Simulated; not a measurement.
Planning a GW calculation on Zr2CO2 (MXene monolayer).

The cell holds 5 atoms: 1 C, 2 Zr and 2 O. Cell: a = 3.307 Å, b = 3.307 Å, c = 32.500 Å, α = 90.0°, β = 90.0°, γ = 120.0°. It derives from C1O2Zr2. Vacuum lies along c.

```xyz
5
Lattice="3.3075 0.0000 0.0000 -1.6537 2.8643 0.0000 0.0000 0.0000 32.5000" Properties=species:S:1:pos:R:3
C     0.0000    0.0000   16.2500
Zr    0.0000    1.9096   17.6482
Zr    1.6537    0.9548   14.8518
O     1.6537    0.9548   18.5666
O     0.0000    1.9096   13.9334
```

The structure was relaxed with PBE. The runs that relaxed it are not among those shown.

Runs so far (start PBE, PAW set soft_1 files, 9×9×1 mesh). Times are wall times on 1 × NVIDIA H100 80GB HBM3 (shared by 6 runs) with 3 threads of AMD EPYC 7R13 (Zen 3), shared host, good to a factor of about two.

| bands summed | cutoff (eV) | gap on the mesh (eV) | time |
| --- | --- | --- | --- |
| 94 | 22.5 | 1.720 | 28 s |
| 231 | 45 | 1.751 | 46 s |
| 474 | 75 | 1.859 | 81 s |

Q: What should the next rung give, with 854 bands and screening to 112.5 eV, and where is the limit?

The error falls about as one over the bands when the cutoff rises with them. A line through the two highest rungs given predicts 1.904 eV; the run gave 1.931 eV, a miss of 0.027 eV, so the law fails here: the steps don't follow it yet. The two highest rungs put the limit near 2.021 eV, the pair below near 1.961 eV; neither can be trusted until a further rung is run.

Gaps are over the mesh's points; an edge off the mesh would be missed. Limits: not at the basis limit; coarse mesh for a sheet; no spin-orbit coupling.

[Paths, hosts, dates, memory and timing lines, banners, echoed tables and standing remarks are left out of the program output.]

[Logs are printed without paths, hosts, clocks, repeated set-up lines and the standing remarks that a program may print on its own settings, such as how far it seeks lower states.]

[Runs of the session that timed out or met a known fault of the program may be left out.]

[Cells called generated may have been cut or substituted from an entry of the Crystallography Open Database or the Materials Project.]

[Hosts, paths, dates, database ids (printed as entryN), source tags and the programs' standing remarks are cut or masked in the printed files.]
